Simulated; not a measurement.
**Cl-SnSn-Cl chair bilayer (AA) in a perpendicular field**

Aim: how the Cl-SnSn-Cl chair bilayer (AA) screens a field along its normal, and what the field does to its bands. A positive field points along +c.

Method: plane-wave DFT, PBE-D3(BJ), built-in PAW, in the first sound run; inputs show where later runs differ.

## (1) Set-up

The cell holds 8 atoms: 4 Cl and 4 Sn. Its edges and angles: a = 4.587 Å, b = 4.587 Å, c = 60.193 Å, α = 90.0°, β = 90.0°, γ = 120.0°. Regions: layer 1: Cl-SnSn-Cl chair, 4 atoms (2 Cl and 2 Sn); layer 2: Cl-SnSn-Cl chair, 4 atoms (2 Cl and 2 Sn). Vacuum lies along c.

## (2) Relaxation

The starting cell is a guess, so the in-plane lattice and the atoms are relaxed first, with the slab cut off from its images along the normal.

The input, input.yaml:

```yaml
crystal:
  lattice:
    - [4.587, 0.0, 0.0]
    - [-2.2935, 3.9724585272, 0.0]
    - [0.0, 0.0, 60.1933333302]
  atoms:
    - { symbol: Cl, position: [0.6666666667, 0.3333333333, 0.3787794883] }
    - { symbol: Sn, position: [0.6666666667, 0.3333333333, 0.4188171448] }
    - { symbol: Sn, position: [0.3333333333, 0.6666666667, 0.4342119836] }
    - { symbol: Cl, position: [0.3333333333, 0.6666666667, 0.47424964] }
    - { symbol: Cl, position: [0.6666666667, 0.3333333333, 0.52575036] }
    - { symbol: Sn, position: [0.6666666667, 0.3333333333, 0.5657880164] }
    - { symbol: Sn, position: [0.3333333333, 0.6666666667, 0.5811828552] }
    - { symbol: Cl, position: [0.3333333333, 0.6666666667, 0.6212205117] }
  periodic: [true, true, false]
kpoints:
  mp_grid: { grid: [12, 12, 1] }
hamiltonian:
  xc: pbe
  dispersion: d3bj
scf:
  occupations: { method: fermi_dirac, width: 0.05 }
  convergence: { dr2_threshold: 1.0e-09 }
relax:
  f_tol: 0.004
  max_steps: 90
  cell: {}
output:
  write_potential: true
  write_density: true
  volumetric_format: npy
```

Run with:

```console
$ dft run input.yaml --threads 4 --pin off --max-ram 12288MiB --backend cpu --events-out ev --progress --plain --runs-dir out
```

Numbers of over 12 decimals in the logs are rounded to 6 here.

Log:

```text
Warning: relax.cell: scf.convergence.dr2_threshold = 1e-9 eV is looser than the 1.32268124231e-10 eV advised for a relaxation that steers and ends on the stress (1e-10 eV for each atom of the cell: 8, times the square of relax.cell.stress_2d_tol = 0.05 N/m over 24.6 Å (the atoms' height at the walk's start and 5 Å past either face), 2.033e-2 GPa, over a crystal's default 0.05). What an SCF threshold leaves in a stress goes as its square root, and in the free energy as the threshold itself, and one threshold admits the most on a small cell: [figures from the program's tests cut] Set scf.convergence.dr2_threshold to 1.32268124231e-10 eV or tighter. [rest of the remark cut]
Engine: dft, aarch64-unknown-linux-gnu
Pseudopotentials: kind: paw
Pseudopotential: Cl, paw, valence charge 7, recommended cutoff 420 eV (normal), Cl.paw
Pseudopotential: Sn, paw, valence charge 14, recommended cutoff 420 eV (normal), Sn.paw
Functional definition: PBE
  parameter kappa = 0.804
  parameter beta = 0.066725
  exchange = pbe_x(kappa = kappa, mu = beta*pi^2/3)
  correlation = pbe_c(beta = beta)
Crystal: 8 atoms, lattice volume = 1096.823 Å³
Basis set: ecut = 420 eV, 21579 PW (Γ), exchange–correlation on 64×64×810 points (8 copies of the dense FFT grid, shifted against one another)
Bands: 51, of which v1, the nominal top of the filled ones, is band 42 counted from 1 (41 counted from 0)
Symmetry: 12 space group operations
Space group: P-3m1 (ITA 164), of the structure as read, at distance tolerance 1.0e-4 Å
k-points: 19 of 144
Non-local potential: Cl, projectors of the file, l = 0: 2, l = 1: 2, l = 2: 2
Non-local potential: Sn, projectors of the file, l = 0: 2, l = 1: 2, l = 2: 2, l = 3: 2
PAW form: soft (Blöchl's): semilocal exchange-correlation on the pseudo side does not see the compensation charge
PAW one-centre angular grid: Cl, 110 points (default); XC on 64 Gauss nodes
PAW one-centre angular grid: Sn, 590 points (default); XC on 64 Gauss nodes
Initial density: superposition of atomic densities (neutral atoms: chi_scale 0, normalization atom), corrected by the library's trained network
Initial wavefunctions: pseudopotential atomic-orbital guess
Functional: x = pbe(κ = 0.804, μ = 0.219515), c = pbe(β = 0.066725)
SCF iter   1: F=—  HF=-28420.402331 eV  |F-HF|=—  |Δ(HF+E_count)|=         —  Δρ=2.08e-3  dr2=2.60e-1  ethr=1.77e-3  ⟨swp⟩=18.7  Hψ=6584  notcnv=0  defer=9
preconditioner: auto → LDOS  [insulator: Δε(μ)=0.184 eV  Ē_g=6.873 eV  σ=0.050 eV  W_gap=0.68  n_scr=124 (ndim 8)  ℏωp=6.7 eV  f_vac=0.717  D(μ)=0.16/eV (n_scr^D=2)  ε∞_Penn≈2.0  β→1.0]
SCF iter   2: F=—  HF=-28420.610954 eV  |F-HF|=—  |Δ(HF+E_count)|=   2.09e-1  Δρ=4.82e-3  dr2=1.14e0  ethr=3.09e-4  ⟨swp⟩=5.4  Hψ=2371  notcnv=0  defer=57  recentre
SCF iter   3: F=—  HF=-28420.349571 eV  |F-HF|=—  |Δ(HF+E_count)|=   2.61e-1  Δρ=3.54e-4  dr2=7.90e-3  ethr=3.09e-4  ⟨swp⟩=4.7  Hψ=1845  notcnv=0  defer=57
SCF iter   4: F=—  HF=-28420.349773 eV  |F-HF|=—  |Δ(HF+E_count)|=   2.02e-4  Δρ=2.37e-4  dr2=3.01e-3  ethr=9.41e-6  ⟨swp⟩=3.2  Hψ=1944  notcnv=0  defer=53
SCF iter   5: F=—  HF=-28420.349490 eV  |F-HF|=—  |Δ(HF+E_count)|=   2.83e-4  Δρ=8.82e-5  dr2=1.52e-4  ethr=3.58e-6  ⟨swp⟩=2.2  Hψ=1023  notcnv=0  defer=53
SCF iter   6: F=—  HF=-28420.349536 eV  |F-HF|=—  |Δ(HF+E_count)|=   4.62e-5  Δρ=2.65e-5  dr2=8.85e-6  ethr=1.81e-7  ⟨swp⟩=3.3  Hψ=1812  notcnv=0  defer=53
SCF iter   7: F=—  HF=-28420.349548 eV  |F-HF|=—  |Δ(HF+E_count)|=   1.17e-5  Δρ=1.10e-5  dr2=2.24e-6  ethr=1.05e-8  ⟨swp⟩=3.0  Hψ=2023  notcnv=0  defer=53
SCF iter   8: F=—  HF=-28420.349848 eV  |F-HF|=—  |Δ(HF+E_count)|=   3.00e-4  Δρ=3.61e-6  dr2=1.69e-7  ethr=2.66e-9  ⟨swp⟩=3.5  Hψ=1999  notcnv=0  defer=53
SCF iter   9: F=—  HF=-28420.349848 eV  |F-HF|=—  |Δ(HF+E_count)|=   2.39e-9  Δρ=1.10e-6  dr2=2.01e-8  ethr=2.01e-10  ⟨swp⟩=2.9  Hψ=1884  notcnv=0  defer=53
SCF iter  10: F=—  HF=-28420.349848 eV  |F-HF|=—  |Δ(HF+E_count)|=   1.65e-8  Δρ=3.38e-7  dr2=1.26e-9  ethr=2.39e-11  ⟨swp⟩=3.6  Hψ=2131  notcnv=0  defer=53
SCF iter  11: F=-28420.349848 eV  HF=-28420.349848 eV  |F-HF|=1.15e-9  |Δ(HF+E_count)|=   2.08e-9  Δρ=8.13e-8  dr2=7.12e-11  ethr=1.19e-12  ⟨swp⟩=11.5  Hψ=7222  notcnv=0
SCF 1 converged in 11 iterations: F = -28420.349848 eV  dr2 = 7.12e-11
  greatest PAW one-centre occupation: 0.991 electrons in one spin orbital (limit 2), on the Sn atom at site 6 (counted from 0), in its partial waves of l = 2
relax step   1: F+E_penalty+E_count = -28420.34984801 eV  Δ(F+E_penalty+E_count) = +0.000e0 eV  max|allowed force component| = 6.655e-1 eV/Å  Δτ_max = 0.0000 Å  P = +3.322 N/m  Ω = 1096.823 Å³  fix = [c, alpha, beta]  reactions: c +0.000 N/m  (11 SCF iters, accepted)
Crystal: 8 atoms, lattice volume = 1146.222 Å³
Basis set: ecut = 420 eV, 22407 PW (Γ), exchange–correlation on 64×64×810 points (8 copies of the dense FFT grid, shifted against one another)
Initial density: handed on by an earlier stage of this run
Initial wavefunctions: those handed on with the density
iter 1 solved again at ethr=2.73e-4 eV; its pass at ethr=3.10e-3 eV (dr2=2.29e-1 eV) is discarded
SCF iter   1: F=—  HF=-28420.618666 eV  |F-HF|=—  |Δ(HF+E_count)|=         —  Δρ=5.14e-3  dr2=2.38e-1  ethr=2.73e-4  ⟨swp⟩=3.7  Hψ=6589  notcnv=0
preconditioner: auto → LDOS  [insulator: Δε(μ)=0.877 eV  Ē_g=7.204 eV  σ=0.050 eV  W_gap=0.73  n_scr=134 (ndim 8)  ℏωp=6.6 eV  f_vac=0.734  D(μ)=0.45/eV (n_scr^D=4)  ε∞_Penn≈1.8  β→1.0]
SCF iter   2: F=—  HF=-28420.667549 eV  |F-HF|=—  |Δ(HF+E_count)|=   4.89e-2  Δρ=3.64e-3  dr2=3.30e-1  ethr=2.73e-4  ⟨swp⟩=4.8  Hψ=1866  notcnv=0
SCF iter   3: F=—  HF=-28420.569164 eV  |F-HF|=—  |Δ(HF+E_count)|=   9.84e-2  Δρ=8.63e-4  dr2=1.69e-2  ethr=2.73e-4  ⟨swp⟩=5.0  Hψ=2055  notcnv=0
SCF iter   4: F=—  HF=-28420.565262 eV  |F-HF|=—  |Δ(HF+E_count)|=   3.90e-3  Δρ=2.54e-4  dr2=1.68e-3  ethr=2.02e-5  ⟨swp⟩=3.0  Hψ=1814  notcnv=0  defer=6
SCF iter   5: F=—  HF=-28420.564930 eV  |F-HF|=—  |Δ(HF+E_count)|=   3.33e-4  Δρ=6.43e-5  dr2=1.50e-4  ethr=2.00e-6  ⟨swp⟩=2.7  Hψ=1659  notcnv=0  defer=6
SCF iter   6: F=—  HF=-28420.564912 eV  |F-HF|=—  |Δ(HF+E_count)|=   1.76e-5  Δρ=2.53e-5  dr2=5.85e-6  ethr=1.79e-7  ⟨swp⟩=2.9  Hψ=1510  notcnv=0  defer=6
SCF iter   7: F=—  HF=-28420.565184 eV  |F-HF|=—  |Δ(HF+E_count)|=   2.72e-4  Δρ=9.32e-6  dr2=5.97e-7  ethr=6.97e-9  ⟨swp⟩=2.9  Hψ=2035  notcnv=0  defer=6
SCF iter   8: F=—  HF=-28420.565184 eV  |F-HF|=—  |Δ(HF+E_count)|=   3.74e-7  Δρ=3.12e-6  dr2=6.10e-8  ethr=7.11e-10  ⟨swp⟩=2.9  Hψ=1881  notcnv=0  defer=6
[...]
relax step   3: F+E_penalty+E_count = -28420.67831231 eV  Δ(F+E_penalty+E_count) = -1.131e-1 eV  max|allowed force component| = 2.740e-1 eV/Å  Δτ_max = 0.1492 Å  P = +0.569 N/m  Ω = 1196.931 Å³  energy of the carried Pulay correction = -2.942e-3 eV  fix = [c, alpha, beta]  reactions: c +0.000 N/m  (10 SCF iters, accepted)
[...]
relax step   4: F+E_penalty+E_count = -28420.71231600 eV  Δ(F+E_penalty+E_count) = -3.400e-2 eV  max|allowed force component| = 1.349e-1 eV/Å  Δτ_max = 0.1810 Å  P = -0.003 N/m  Ω = 1221.325 Å³  energy of the carried Pulay correction = -3.620e-3 eV  fix = [c, alpha, beta]  reactions: c -0.000 N/m  (10 SCF iters, accepted)
[...]
relax step   5: F+E_penalty+E_count = -28420.72316474 eV  Δ(F+E_penalty+E_count) = -1.085e-2 eV  max|allowed force component| = 5.003e-2 eV/Å  Δτ_max = 0.1951 Å  P = -0.183 N/m  Ω = 1236.106 Å³  energy of the carried Pulay correction = -4.024e-3 eV  fix = [c, alpha, beta]  reactions: c -0.000 N/m  (11 SCF iters, accepted)
[...]
relax step   6: F+E_penalty+E_count = -28420.72220709 eV  Δ(F+E_penalty+E_count) = +9.577e-4 eV  max|allowed force component| = 5.288e-2 eV/Å  Δτ_max = 0.0210 Å  P = +0.042 N/m  Ω = 1233.049 Å³  energy of the carried Pulay correction = -3.941e-3 eV  fix = [c, alpha, beta]  (9 SCF iters, rejected (line search))
[...]
relax step   7: F+E_penalty+E_count = -28420.72433405 eV  Δ(F+E_penalty+E_count) = -1.169e-3 eV  max|allowed force component| = 1.777e-3 eV/Å  Δτ_max = 0.0076 Å  P = -0.006 N/m  Ω = 1230.378 Å³  energy of the carried Pulay correction = -3.868e-3 eV  fix = [c, alpha, beta]  reactions: c -0.000 N/m  (8 SCF iters, accepted)
Basis set: ecut = 420 eV, 24003 PW (Γ), exchange–correlation on 72×72×810 points (8 copies of the dense FFT grid, shifted against one another)
Initial wavefunctions: pseudopotential atomic-orbital guess (no wavefunctions were taken with the density)
iter 1 solved again at ethr=7.90e-7 eV; its pass at ethr=3.10e-3 eV (dr2=6.64e-4 eV) is discarded
SCF iter   1: F=—  HF=-28420.729044 eV  |F-HF|=—  |Δ(HF+E_count)|=         —  Δρ=4.47e-5  dr2=3.53e-6  ethr=7.90e-7  ⟨swp⟩=5.1  Hψ=9654  notcnv=0
preconditioner: auto → LDOS  [insulator: Δε(μ)=0.572 eV  Ē_g=6.931 eV  σ=0.050 eV  W_gap=0.65  n_scr=134 (ndim 8)  ℏωp=6.4 eV  f_vac=0.744  D(μ)=0.45/eV (n_scr^D=4)  ε∞_Penn≈1.8  β→1.0]
SCF iter   2: F=—  HF=-28420.729305 eV  |F-HF|=—  |Δ(HF+E_count)|=   2.61e-4  Δρ=1.26e-5  dr2=1.22e-6  ethr=4.20e-9  ⟨swp⟩=3.3  Hψ=2524  notcnv=0
SCF iter   3: F=—  HF=-28420.729304 eV  |F-HF|=—  |Δ(HF+E_count)|=   1.66e-6  Δρ=3.69e-6  dr2=1.88e-7  ethr=1.45e-9  ⟨swp⟩=2.5  Hψ=1832  notcnv=0
SCF iter   4: F=—  HF=-28420.729304 eV  |F-HF|=—  |Δ(HF+E_count)|=   8.40e-7  Δρ=1.02e-6  dr2=2.86e-8  ethr=2.23e-10  ⟨swp⟩=3.0  Hψ=2093  notcnv=0
SCF iter   5: F=—  HF=-28420.729305 eV  |F-HF|=—  |Δ(HF+E_count)|=   9.33e-8  Δρ=2.46e-7  dr2=2.22e-9  ethr=3.41e-11  ⟨swp⟩=3.6  Hψ=2127  notcnv=0
SCF iter   6: F=-28420.729305 eV  HF=-28420.729305 eV  |F-HF|=3.74e-9  |Δ(HF+E_count)|=   1.54e-8  Δρ=9.65e-8  dr2=1.86e-10  ethr=1.19e-12  ⟨swp⟩=18.2  Hψ=8084  notcnv=0
SCF 8 converged in 6 iterations: F = -28420.729305 eV  dr2 = 1.86e-10
relax step   8: F+E_penalty+E_count = -28420.72930456 eV  Δ(F+E_penalty+E_count) = -4.971e-3 eV  max|allowed force component| = 2.747e-3 eV/Å  Δτ_max = 0.0000 Å  P = +0.007 N/m  Ω = 1230.378 Å³  fix = [c, alpha, beta]  reactions: c +0.000 N/m  stress off target by 7.27e-3 N/m on what of the cell is left free  SCF on the basis re-selected at this cell (its energy is not comparable with the rows above)  (6 SCF iters)
basis re-selected at this cell: Δ(F+E_penalty+E_count) = -4.971e-3 eV, ΔP = +0.014 N/m vs the last step (what re-selecting the basis moved, of the pressure what is left beyond the Pulay correction that the steps carried, after the strain that the cell walked since its last selection, with what the two solves' SCF thresholds leave and, on support functions, any second-order correction that the steps lacked; it is no measure of the basis error at this ecutwfc). The dense FFT grid was sized anew with the basis: this SCF ran on 36×36×405 points, the steps before it on 32×32×405, so part of this shift can come from that change (see relax.cell in the input reference). [rest of the remark cut]
WARN: The output density's exchange-correlation potential varies sharply where the density is thin. Do not read a vacuum level from v_tot or v_xc, or from such a field of the output density. On a cell that repeats whose density bears no net charge and no dipole along the vacuum's axis use v_es (v_loc + v_h of the components); under efield.dipole_correction with no amplitude use v_es + v_field, which holds any externa [...]
SCF converged after 6 iterations
Free energy (F): -28420.729305 eV
Harris-Foulkes:  -28420.729305 eV  (|F-HF|=3.74e-9)
Internal energy: -28420.725350 eV  (E = F + TS)
E sigma→0 (E₀):  -28420.727327 eV
Entropy (-TS):   -0.003955 eV (-0.494 meV/atom)
Fermi energy:    -6.365430 eV
--- Per-component energies (eV) ---
  E_band       = -1626.072359
  E_kinetic    = 1386.712660
  E_local      = -324183.522527  (includes V_loc(G=0)·N_el)
  E_nonlocal   = -13.437752
  E_hartree    = 161733.152519
  E_xc         = -1953.115571
  E_vxc        = -864.856744  (∫ρ·V_xc dr)
  E_paw        = -19187.819356  (= ΣΔE_a)
  E_vpaw       = -1417.271354  (= ΣTr[D̂ρ^β])
  E_aug_tail   = 0.000360  (compensation charges beyond the density's cutoff)
  E_ewald      = 153798.493308
  E_disp       = -1.188991  (pairwise vdW)
  E_smearing   = -0.003955  (= −TS)
  E_closure    = -0.000000  (closes the sum)
  Σ components = -28420.729305   (vs F -28420.729305, Δ=0.00e0)
--- Forces (eV/Å), atoms counted from 1 ---
  atom   1  Cl    -0.00000000    -0.00000000     0.00274725
  atom   2  Sn    -0.00000000    -0.00000000    -0.00072461
  atom   3  Sn     0.00000000     0.00000000    -0.00024758
  atom   4  Cl     0.00000000     0.00000000    -0.00104495
  atom   5  Cl     0.00000000    -0.00000000     0.00104495
  atom   6  Sn    -0.00000000    -0.00000000     0.00024758
  atom   7  Sn     0.00000000     0.00000000     0.00072461
  atom   8  Cl     0.00000000     0.00000000    -0.00274725
  max |Σ_I F_I| component: 9.25e-18 eV/Å
--- 2D stress c σ (N/m, compression-positive) ---
        0.007268      -0.000000       0.000000
        0.000000       0.007268       0.000000
        0.000000       0.000000       0.000000
  P = ½ c Tr σ = 0.0073 N/m
--- Band table (eV; the first three rows and the last of 19) ---
  k-point 0: bands = [... 38 lower, -6.8715, -6.8685, -6.4340, -6.4340, -6.3970, -6.3970, -4.6429, -4.3156, ... 5 higher]
  k-point 1: bands = [... 38 lower, -7.4064, -7.4012, -6.5188, -6.4776, -5.8254, -5.7925, -4.5851, -4.2792, ... 5 higher]
  k-point 2: bands = [... 38 lower, -7.9121, -7.8730, -6.7147, -6.6618, -5.2265, -5.1919, -4.4239, -4.1711, ... 5 higher]
  k-point 18: bands = [... 38 lower, -8.4022, -8.4022, -7.8470, -7.6629, -3.0105, -3.0105, -2.9651, -2.9651, ... 5 higher]
  the weakly bound empty levels are not read free of the cell's end (no_gap_told)
--- Relaxed structure (7 steps of the walk, 6 accepted, 1 SCFs on fresh bases) ---
  F+E_penalty+E_count = -28420.72930456 eV   max|allowed force component| = 2.747e-3 eV/Å   (the final SCF, on the basis selected at the relaxed cell)
  cell:  # Å, volume = 1230.3783 Å³
    - [4.858250, 0, 0]
    - [-2.429125, 4.207368, 0]
    - [0, 0, 60.1933333302]
  atoms:
    - { symbol: Cl, position: [0.666667, 0.333333, 0.389595] }
    - { symbol: Sn, position: [0.666667, 0.333333, 0.428986] }
    - { symbol: Sn, position: [0.333333, 0.666667, 0.440300] }
    - { symbol: Cl, position: [0.333333, 0.666667, 0.479665] }
    - { symbol: Cl, position: [0.666667, 0.333333, 0.520335] }
    - { symbol: Sn, position: [0.666667, 0.333333, 0.559700] }
    - { symbol: Sn, position: [0.333333, 0.666667, 0.571014] }
    - { symbol: Cl, position: [0.333333, 0.666667, 0.610405] }
```

Elapsed: 3 min, on 4 threads of Arm Neoverse V1, shared host; peak memory 2.6 GiB; 12 min of CPU time.

The steps of the relaxation:

| step | energy less that of the first step (eV) | largest force component (eV/Å) | volume (Å³) |
| --- | --- | --- | --- |
| 1 | 0.0000 | 0.6655 | 1096.82 |
| 2 | -0.2153 | 0.2607 | 1146.22 |
| 3 | -0.3285 | 0.2740 | 1196.93 |
| 4 | -0.3625 | 0.1349 | 1221.33 |
| 5 | -0.3733 | 0.0500 | 1236.11 |
| 6 | -0.3724 | 0.0529 | 1233.05 |
| 7 | -0.3745 | 0.0018 | 1230.38 |
| 8* | -0.3795 | 0.0027 | 1230.38 |

Relaxation steps marked * repeat the geometry before them on a plane-wave basis chosen anew for their cell, so energy and pressure can jump there. Relaxation step 6 was tried and not accepted.

Forces are held to the 12 operations that the run works with; a distortion that breaks them can't arise in this run.

| cell as run | before | after | change |
| --- | --- | --- | --- |
| a (Å) | 4.587 | 4.858 | +5.9 % |
| b (Å) | 4.587 | 4.858 | +5.9 % |

The atoms that moved most (Å, along periodic axes as changes of fractional coordinates times the final cell, across vacuum about the mean position):

| atom | dx | dy | dz | length |
| --- | --- | --- | --- | --- |
| Cl1 | 0.000 | 0.000 | 0.651 | 0.651 |
| Cl8 | 0.000 | 0.000 | -0.651 | 0.651 |
| Sn7 | 0.000 | 0.000 | -0.612 | 0.612 |
| Sn2 | 0.000 | 0.000 | 0.612 | 0.612 |
| Sn3 | 0.000 | 0.000 | 0.366 | 0.366 |
| Sn6 | 0.000 | 0.000 | -0.366 | 0.366 |
| Cl4 | 0.000 | 0.000 | 0.326 | 0.326 |
| Cl5 | 0.000 | 0.000 | -0.326 | 0.326 |

Numbers from this step:

```
energy at zero smearing : -28420.7273 eV
```

The lattice constant a goes from 4.587 to 4.858 Å.

(Part 1 of 4 ends here.)

[Logs are printed without paths, hosts, clocks, repeated set-up lines and the standing remarks that a program may print on its own settings, such as how far it seeks lower states.]

[Hosts, paths, dates, database ids (printed as entryN), source tags and the programs' standing remarks are cut or masked in the printed files.]

[Maps of the electrostatic potential energy from the program leave out the sawtooth potential of an applied field or a dipole correction, so their vacuum need not be flat; planar profiles and work functions include it.]
